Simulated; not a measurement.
# The bismuthene monolayer between two gates

Wanted: Fermi level and gate voltage of the bismuthene monolayer as it is charged.

Calculated with an electronic-structure code; plane-wave DFT, PBE-D3(BJ), built-in PAW, in the first sound run; inputs show where later runs differ.

## Step 1: Set-up

The cell holds 2 atoms: 2 Bi. Its edges and angles: a = 4.340 Å, b = 4.340 Å, c = 19.740 Å, α = 90.0°, β = 90.0°, γ = 120.0°. Vacuum lies along c.

## Step 2: Relaxation

The starting cell is a guess, so the in-plane lattice and the atoms are relaxed first, with the slab cut off from its images along the normal. The program lengthens the vector along the normal by itself, so c and the volume that it reports differ from the typed ones.

Contents of input.yaml:

```yaml
crystal:
  lattice:
    - [4.34, 0.0, 0.0]
    - [-2.17, 3.7585502524, 0.0]
    - [0.0, 0.0, 19.74]
  atoms:
    - { symbol: Bi, position: [0.6666666667, 0.3333333333, 0.4559270517] }
    - { symbol: Bi, position: [0.3333333333, 0.6666666667, 0.5440729483] }
  periodic: [true, true, false]
kpoints:
  mp_grid: { grid: [12, 12, 1] }
hamiltonian:
  xc: pbe
  dispersion: d3bj
scf:
  occupations: { method: fermi_dirac, width: 0.05 }
  convergence: { dr2_threshold: 1.0e-09 }
relax:
  f_tol: 0.004
  max_steps: 90
  cell: {}
output:
  write_potential: true
  write_density: true
  volumetric_format: npy
```

Command:

```sh
$ dft run input.yaml --threads 4 --pin off --max-ram 6144MiB --backend cpu --events-out ev --progress --plain --runs-dir out
```

Numbers of over 12 decimals in the logs are rounded to 6 here.

The log of the run:

```text
Warning: crystal.periodic: the lattice vector that does not repeat stood 0.000° off the slab's normal, 19.740 Å along it as the deck builds it. The run solves the slab on a vector along the normal, 27.280 Å long, with every atom where it was (on the deck's vector they left 18.00 Å outside them, and the widest stretch free of ions among them is 1.74 Å). A fractional position that the run reports is one of the run's ce [...]
Warning: relax.cell: scf.convergence.dr2_threshold = 1e-9 eV is looser than the 1.45108817129e-10 eV advised for a relaxation that steers and ends on the stress (1e-10 eV for each atom of the cell: 2, times the square of relax.cell.stress_2d_tol = 0.05 N/m over 11.7 Å (the atoms' height at the walk's start and 5 Å past either face), 4.259e-2 GPa, over a crystal's default 0.05). What an SCF threshold leaves in a stress goes as its square root, and in the free energy as the threshold itself, and one threshold admits the most on a small cell: [figures from the program's tests cut] Set scf.convergence.dr2_threshold to 1.45108817129e-10 eV or tighter. [rest of the remark cut]
crystal.periodic: the lattice vector that does not repeat stood 0.000° off the slab's normal, 19.740 Å along it as the deck builds it. The run solves the slab on a vector along the normal, 27.280 Å long, with every atom where it was (on the deck's vector they left 18.00 Å outside them, and the widest stretch free of ions among them is 1.74 Å). A fractional position that the run reports is one of the run's cell, which [...]
Engine: dft, aarch64-unknown-linux-gnu
Pseudopotentials: kind: paw
Pseudopotential: Bi, paw, valence charge 15, recommended cutoff 420 eV (normal), Bi.paw
Functional definition: PBE
  parameter kappa = 0.804
  parameter beta = 0.066725
  exchange = pbe_x(kappa = kappa, mu = beta*pi^2/3)
  correlation = pbe_c(beta = beta)
Crystal: 2 atoms, lattice volume = 444.994 Å³
Basis set: ecut = 420 eV, 8773 PW (Γ), exchange–correlation on 60×60×384 points (8 copies of the dense FFT grid, shifted against one another)
Bands: 19, of which v1, the nominal top of the filled ones, is band 15 counted from 1 (14 counted from 0)
Symmetry: 12 space group operations
Space group: P-3m1 (ITA 164), of the structure as read, at distance tolerance 7.6e-5 Å
k-points: 19 of 144
Non-local potential: Bi, projectors of the file, l = 0: 2, l = 1: 2, l = 2: 2, l = 3: 2
PAW form: soft (Blöchl's): semilocal exchange-correlation on the pseudo side does not see the compensation charge
PAW one-centre angular grid: Bi, 590 points (default); XC on 64 Gauss nodes
Initial density: superposition of atomic densities (neutral atoms: chi_scale 0, normalization atom), corrected by the library's trained network
Initial wavefunctions: pseudopotential atomic-orbital guess
Functional: x = pbe(κ = 0.804, μ = 0.219515), c = pbe(β = 0.066725)
SCF iter   1: F=—  HF=-24793.320092 eV  |F-HF|=—  |Δ(HF+E_count)|=         —  Δρ=4.59e-4  dr2=1.35e-3  ethr=1.77e-3  ⟨swp⟩=12.7  Hψ=2896  notcnv=0
preconditioner: auto → Resta (q_TF=auto, 1.741 Å⁻¹)  ε∞=1.5  [insulator: Δε(μ)=0.590 eV  Ē_g=7.154 eV  σ=0.050 eV  W_gap=0.99  n_scr=44 (ndim 8)  ℏωp=5.2 eV  f_vac=0.773  D(μ)=0.00/eV (n_scr^D=0)  ε∞_Penn≈1.5  vacuum switching on, ρ_ref=3.7e-3 e/Å³]
SCF iter   2: F=—  HF=-24793.322016 eV  |F-HF|=—  |Δ(HF+E_count)|=   1.92e-3  Δρ=2.49e-4  dr2=4.56e-4  ethr=4.49e-6  ⟨swp⟩=4.4  Hψ=1184  notcnv=0
SCF iter   3: F=—  HF=-24793.323749 eV  |F-HF|=—  |Δ(HF+E_count)|=   1.73e-3  Δρ=8.98e-5  dr2=1.12e-4  ethr=1.52e-6  ⟨swp⟩=4.5  Hψ=868  notcnv=0
SCF iter   4: F=—  HF=-24793.323720 eV  |F-HF|=—  |Δ(HF+E_count)|=   2.94e-5  Δρ=2.35e-5  dr2=5.81e-6  ethr=3.74e-7  ⟨swp⟩=3.3  Hψ=820  notcnv=0
SCF iter   5: F=—  HF=-24793.323735 eV  |F-HF|=—  |Δ(HF+E_count)|=   1.54e-5  Δρ=6.94e-6  dr2=3.34e-7  ethr=1.94e-8  ⟨swp⟩=2.8  Hψ=624  notcnv=0
SCF iter   6: F=—  HF=-24793.323861 eV  |F-HF|=—  |Δ(HF+E_count)|=   1.26e-4  Δρ=2.12e-6  dr2=3.72e-8  ethr=1.11e-9  ⟨swp⟩=2.9  Hψ=674  notcnv=0
SCF iter   7: F=—  HF=-24793.323861 eV  |F-HF|=—  |Δ(HF+E_count)|=   7.85e-8  Δρ=5.78e-7  dr2=2.16e-9  ethr=1.24e-10  ⟨swp⟩=3.4  Hψ=741  notcnv=0
SCF iter   8: F=-24793.323861 eV  HF=-24793.323861 eV  |F-HF|=1.75e-10  |Δ(HF+E_count)|=  3.78e-10  Δρ=9.90e-8  dr2=4.03e-11  ethr=3.33e-12  ⟨swp⟩=11.7  Hψ=2798  notcnv=0
SCF 1 converged in 8 iterations: F = -24793.323861 eV  dr2 = 4.03e-11
  greatest PAW one-centre occupation: 0.987 electrons in one spin orbital (limit 2), on the Bi atom at site 1 (counted from 0), in its partial waves of l = 2
relax step   1: F+E_penalty+E_count = -24793.32386134 eV  Δ(F+E_penalty+E_count) = +0.000e0 eV  max|allowed force component| = 1.267e-1 eV/Å  Δτ_max = 0.0000 Å  P = -0.560 N/m  Ω = 444.994 Å³  fix = [c, alpha, beta]  reactions: c -0.000 N/m  (8 SCF iters, accepted)
Crystal: 2 atoms, lattice volume = 439.443 Å³
Basis set: ecut = 420 eV, 8533 PW (Γ), exchange–correlation on 60×60×384 points (8 copies of the dense FFT grid, shifted against one another)
Initial density: handed on by an earlier stage of this run
Initial wavefunctions: those handed on with the density
iter 1 solved again at ethr=1.96e-6 eV; its pass at ethr=3.10e-3 eV (dr2=5.89e-4 eV) is discarded
SCF iter   1: F=—  HF=-24793.327930 eV  |F-HF|=—  |Δ(HF+E_count)|=         —  Δρ=2.92e-4  dr2=5.01e-4  ethr=1.96e-6  ⟨swp⟩=4.4  Hψ=3315  notcnv=0
preconditioner: auto → Resta (q_TF=auto, 1.744 Å⁻¹)  ε∞=1.5  [insulator: Δε(μ)=0.590 eV  Ē_g=7.218 eV  σ=0.050 eV  W_gap=0.99  n_scr=44 (ndim 8)  ℏωp=5.2 eV  f_vac=0.773  D(μ)=0.00/eV (n_scr^D=0)  ε∞_Penn≈1.5  vacuum switching on, ρ_ref=3.8e-3 e/Å³]
SCF iter   2: F=—  HF=-24793.327798 eV  |F-HF|=—  |Δ(HF+E_count)|=   1.33e-4  Δρ=1.53e-4  dr2=7.23e-5  ethr=1.67e-6  ⟨swp⟩=3.0  Hψ=684  notcnv=0
SCF iter   3: F=—  HF=-24793.327813 eV  |F-HF|=—  |Δ(HF+E_count)|=   1.57e-5  Δρ=3.75e-5  dr2=6.93e-6  ethr=2.41e-7  ⟨swp⟩=2.5  Hψ=548  notcnv=0
SCF iter   4: F=—  HF=-24793.327839 eV  |F-HF|=—  |Δ(HF+E_count)|=   2.62e-5  Δρ=7.05e-6  dr2=2.27e-7  ethr=2.31e-8  ⟨swp⟩=3.6  Hψ=756  notcnv=0
SCF iter   5: F=—  HF=-24793.327959 eV  |F-HF|=—  |Δ(HF+E_count)|=   1.20e-4  Δρ=2.01e-6  dr2=1.88e-8  ethr=7.57e-10  ⟨swp⟩=2.9  Hψ=700  notcnv=0
SCF iter   6: F=-24793.327959 eV  HF=-24793.327959 eV  |F-HF|=8.95e-10  |Δ(HF+E_count)|=   1.91e-8  Δρ=3.61e-7  dr2=3.74e-10  ethr=3.33e-12  ⟨swp⟩=11.2  Hψ=3441  notcnv=0
SCF 2 converged in 6 iterations: F = -24793.327959 eV  dr2 = 3.74e-10
relax step   2: F+E_penalty+E_count = -24793.32795931 eV  Δ(F+E_penalty+E_count) = -4.098e-3 eV  max|allowed force component| = 1.631e-1 eV/Å  Δτ_max = 0.0136 Å  P = -0.122 N/m  Ω = 439.443 Å³  energy of the carried Pulay correction = +1.601e-4 eV  fix = [c, alpha, beta]  reactions: c -0.000 N/m  (6 SCF iters, accepted)
Crystal: 2 atoms, lattice volume = 434.483 Å³
Basis set: ecut = 420 eV, 8461 PW (Γ), exchange–correlation on 60×60×384 points (8 copies of the dense FFT grid, shifted against one another)
iter 1 solved again at ethr=1.54e-6 eV; its pass at ethr=3.10e-3 eV (dr2=4.61e-4 eV) is discarded
SCF iter   1: F=—  HF=-24793.331819 eV  |F-HF|=—  |Δ(HF+E_count)|=         —  Δρ=2.70e-4  dr2=5.83e-4  ethr=1.54e-6  ⟨swp⟩=4.7  Hψ=3306  notcnv=0
preconditioner: auto → Resta (q_TF=auto, 1.747 Å⁻¹)  ε∞=1.5  [insulator: Δε(μ)=0.590 eV  Ē_g=7.217 eV  σ=0.050 eV  W_gap=0.99  n_scr=32 (ndim 8)  ℏωp=5.3 eV  f_vac=0.771  D(μ)=0.00/eV (n_scr^D=0)  ε∞_Penn≈1.5  vacuum switching on, ρ_ref=3.8e-3 e/Å³]
SCF iter   2: F=—  HF=-24793.331641 eV  |F-HF|=—  |Δ(HF+E_count)|=   1.78e-4  Δρ=1.40e-4  dr2=4.75e-5  ethr=1.54e-6  ⟨swp⟩=2.1  Hψ=644  notcnv=0
SCF iter   3: F=—  HF=-24793.331649 eV  |F-HF|=—  |Δ(HF+E_count)|=   7.85e-6  Δρ=5.49e-5  dr2=8.34e-6  ethr=1.58e-7  ⟨swp⟩=2.4  Hψ=560  notcnv=0
SCF iter   4: F=—  HF=-24793.331653 eV  |F-HF|=—  |Δ(HF+E_count)|=   4.15e-6  Δρ=4.79e-6  dr2=1.27e-7  ethr=2.78e-8  ⟨swp⟩=2.8  Hψ=576  notcnv=0
SCF iter   5: F=—  HF=-24793.331784 eV  |F-HF|=—  |Δ(HF+E_count)|=   1.31e-4  Δρ=1.17e-6  dr2=7.66e-9  ethr=4.23e-10  ⟨swp⟩=2.9  Hψ=715  notcnv=0
SCF iter   6: F=-24793.331784 eV  HF=-24793.331784 eV  |F-HF|=4.26e-10  |Δ(HF+E_count)|=   5.93e-9  Δρ=2.77e-7  dr2=2.44e-10  ethr=3.33e-12  ⟨swp⟩=12.7  Hψ=3181  notcnv=0
SCF 3 converged in 6 iterations: F = -24793.331784 eV  dr2 = 2.44e-10
relax step   3: F+E_penalty+E_count = -24793.33178372 eV  Δ(F+E_penalty+E_count) = -3.824e-3 eV  max|allowed force component| = 2.893e-2 eV/Å  Δτ_max = 0.0136 Å  P = -0.063 N/m  Ω = 434.483 Å³  energy of the carried Pulay correction = +3.048e-4 eV  fix = [c, alpha, beta]  reactions: c -0.000 N/m  (6 SCF iters, accepted)
[...]
relax step   4: F+E_penalty+E_count = -24793.33215518 eV  Δ(F+E_penalty+E_count) = -3.715e-4 eV  max|allowed force component| = 2.186e-4 eV/Å  Δτ_max = 0.0044 Å  P = +0.002 N/m  Ω = 432.021 Å³  energy of the carried Pulay correction = +3.773e-4 eV  fix = [c, alpha, beta]  reactions: c +0.000 N/m  (6 SCF iters, accepted)
Initial wavefunctions: pseudopotential atomic-orbital guess (no wavefunctions were taken with the density)
iter 1 solved again at ethr=1.08e-7 eV; its pass at ethr=3.10e-3 eV (dr2=3.25e-5 eV) is discarded
SCF iter   1: F=—  HF=-24793.331859 eV  |F-HF|=—  |Δ(HF+E_count)|=         —  Δρ=1.62e-5  dr2=2.17e-7  ethr=1.08e-7  ⟨swp⟩=6.8  Hψ=4618  notcnv=0
preconditioner: auto → Resta (q_TF=auto, 1.749 Å⁻¹)  ε∞=1.6  [insulator: Δε(μ)=0.585 eV  Ē_g=6.775 eV  σ=0.050 eV  W_gap=0.99  n_scr=32 (ndim 8)  ℏωp=5.1 eV  f_vac=0.771  D(μ)=0.00/eV (n_scr^D=0)  ε∞_Penn≈1.6  vacuum switching on, ρ_ref=3.3e-3 e/Å³]
SCF iter   2: F=—  HF=-24793.331764 eV  |F-HF|=—  |Δ(HF+E_count)|=   9.51e-5  Δρ=7.68e-6  dr2=4.13e-8  ethr=7.22e-10  ⟨swp⟩=3.2  Hψ=876  notcnv=0
SCF iter   3: F=—  HF=-24793.331764 eV  |F-HF|=—  |Δ(HF+E_count)|=   4.71e-8  Δρ=1.27e-6  dr2=1.19e-9  ethr=1.38e-10  ⟨swp⟩=2.5  Hψ=561  notcnv=0
SCF iter   4: F=-24793.331764 eV  HF=-24793.331764 eV  |F-HF|=2.55e-11  |Δ(HF+E_count)|=   1.64e-9  Δρ=1.33e-7  dr2=3.52e-11  ethr=3.33e-12  ⟨swp⟩=18.0  Hψ=3397  notcnv=0
SCF 5 converged in 4 iterations: F = -24793.331764 eV  dr2 = 3.52e-11
relax step   5: F+E_penalty+E_count = -24793.33176428 eV  Δ(F+E_penalty+E_count) = +3.909e-4 eV  max|allowed force component| = 1.503e-4 eV/Å  Δτ_max = 0.0000 Å  P = +0.003 N/m  Ω = 432.021 Å³  fix = [c, alpha, beta]  reactions: c +0.000 N/m  stress off target by 2.69e-3 N/m on what of the cell is left free  SCF on the basis re-selected at this cell (its energy is not comparable with the rows above)  (4 SCF iters)
basis re-selected at this cell: Δ(F+E_penalty+E_count) = +3.909e-4 eV, ΔP = +0.001 N/m vs the last step (what re-selecting the basis moved, of the pressure what is left beyond the Pulay correction that the steps carried, after the strain that the cell walked since its last selection, with what the two solves' SCF thresholds leave and, on support functions, any second-order correction that the steps lacked; it is no m [...]
SCF converged after 4 iterations
Free energy (F): -24793.331764 eV
Harris-Foulkes:  -24793.331764 eV  (|F-HF|=2.55e-11)
Internal energy: -24793.331720 eV  (E = F + TS)
E sigma→0 (E₀):  -24793.331742 eV
Entropy (-TS):   -0.000045 eV (-0.022 meV/atom)
Fermi energy:    -3.706463 eV
--- Per-component energies (eV) ---
  E_band       = -624.080893
  E_kinetic    = 604.531087
  E_local      = -32264.102153  (includes V_loc(G=0)·N_el)
  E_nonlocal   = 1118.378645
  E_hartree    = 15388.117193
  E_xc         = -301.298816
  E_vxc        = -286.775415  (∫ρ·V_xc dr)
  E_paw        = -21326.611978  (= ΣΔE_a)
  E_vpaw       = -572.346825  (= ΣTr[D̂ρ^β])
  E_aug_tail   = -0.000871  (compensation charges beyond the density's cutoff)
  E_ewald      = 11988.106217
  E_disp       = -0.451045  (pairwise vdW)
  E_smearing   = -0.000045  (= −TS)
  E_closure    = 0.000000  (closes the sum)
  Σ components = -24793.331764   (vs F -24793.331764, Δ=0.00e0)
--- Forces (eV/Å), atoms counted from 1 ---
  atom   1  Bi    -0.00000000    -0.00000000     0.00015026
  atom   2  Bi     0.00000000     0.00000000    -0.00015026
  max |Σ_I F_I| component: 0.00e0 eV/Å
--- 2D stress c σ (N/m, compression-positive) ---
        0.002688      -0.000000       0.000000
       -0.000000       0.002688       0.000000
        0.000000       0.000000       0.000000
  P = ½ c Tr σ = 0.0027 N/m
--- Band table (eV; the first three rows and the last of 19) ---
  k-point 0: bands = [... 11 lower, -12.5971, -5.0410, -4.0175, -4.0175, -3.4322, -1.4752, -1.4752, -0.3823]
  k-point 1: bands = [... 11 lower, -12.6150, -5.0165, -4.8456, -4.1777, -2.7487, -1.7786, -1.3435, -0.2855]
  k-point 2: bands = [... 11 lower, -12.6844, -5.8184, -4.9791, -4.5373, -2.8145, -1.5742, -1.0944, -0.0555]
  k-point 18: bands = [... 11 lower, -14.2920, -7.3744, -6.1801, -6.1801, -2.8533, -1.0957, -1.0957, 1.9362]
  the weakly bound empty levels are not read free of the cell's end (no_gap_told)
--- Relaxed structure (4 steps of the walk, 4 accepted, 1 SCFs on fresh bases) ---
  F+E_penalty+E_count = -24793.33176428 eV   max|allowed force component| = 1.503e-4 eV/Å   (the final SCF, on the basis selected at the relaxed cell)
  cell:  # Å, volume = 432.0207 Å³
    - [4.276267, 0, 0]
    - [-2.138133, 3.703356, 0]
    - [0, 0, 27.279999997768]
  atoms:
    - { symbol: Bi, position: [0.666667, 0.333333, 0.329750] }
    - { symbol: Bi, position: [0.333333, 0.666667, 0.393857] }
```

Elapsed: 18 s, on 4 threads of Arm Neoverse V1, shared host; peak memory 0.75 GiB; 65 s of CPU time.

Relaxation path:

| step | energy less that of the first step (eV) | largest force component (eV/Å) | volume (Å³) |
| --- | --- | --- | --- |
| 1 | 0.0000 | 0.1267 | 444.99 |
| 2 | -0.0041 | 0.1631 | 439.44 |
| 3 | -0.0079 | 0.0289 | 434.48 |
| 4 | -0.0083 | 0.0002 | 432.02 |
| 5* | -0.0079 | 0.0001 | 432.02 |

Relaxation steps marked * repeat the geometry before them on a plane-wave basis chosen anew for their cell, so energy and pressure can jump there.

The run keeps the 12 symmetry operations that it works with, so distortions that break them were not tested.

| cell as run | before | after | change |
| --- | --- | --- | --- |
| a (Å) | 4.340 | 4.276 | -1.5 % |
| b (Å) | 4.340 | 4.276 | -1.5 % |

Final coordinates:

```cif
data_structure
_symmetry_space_group_name_H-M 'P 1'
_symmetry_Int_Tables_number 1
_cell_length_a 4.2763
_cell_length_b 4.2763
_cell_length_c 27.2800
_cell_angle_alpha 90.000
_cell_angle_beta 90.000
_cell_angle_gamma 120.000
_cell_volume 432.02
loop_
_atom_site_label
_atom_site_type_symbol
_atom_site_fract_x
_atom_site_fract_y
_atom_site_fract_z
_atom_site_occupancy
Bi1 Bi 0.66667 0.33333 0.32975 1
Bi2 Bi 0.33333 0.66667 0.39386 1
```

The lattice constant a goes from 4.340 to 4.276 Å.

[end of part 1 of 3]

[Logs are printed without paths, hosts, clocks, repeated set-up lines and the standing remarks that a program may print on its own settings, such as how far it seeks lower states.]

[Hosts, paths, dates, database ids (printed as entryN), source tags and the programs' standing remarks are cut or masked in the printed files.]

[Maps of the electrostatic potential energy from the program leave out the sawtooth potential of an applied field or a dipole correction, so their vacuum need not be flat; planar profiles and work functions include it.]
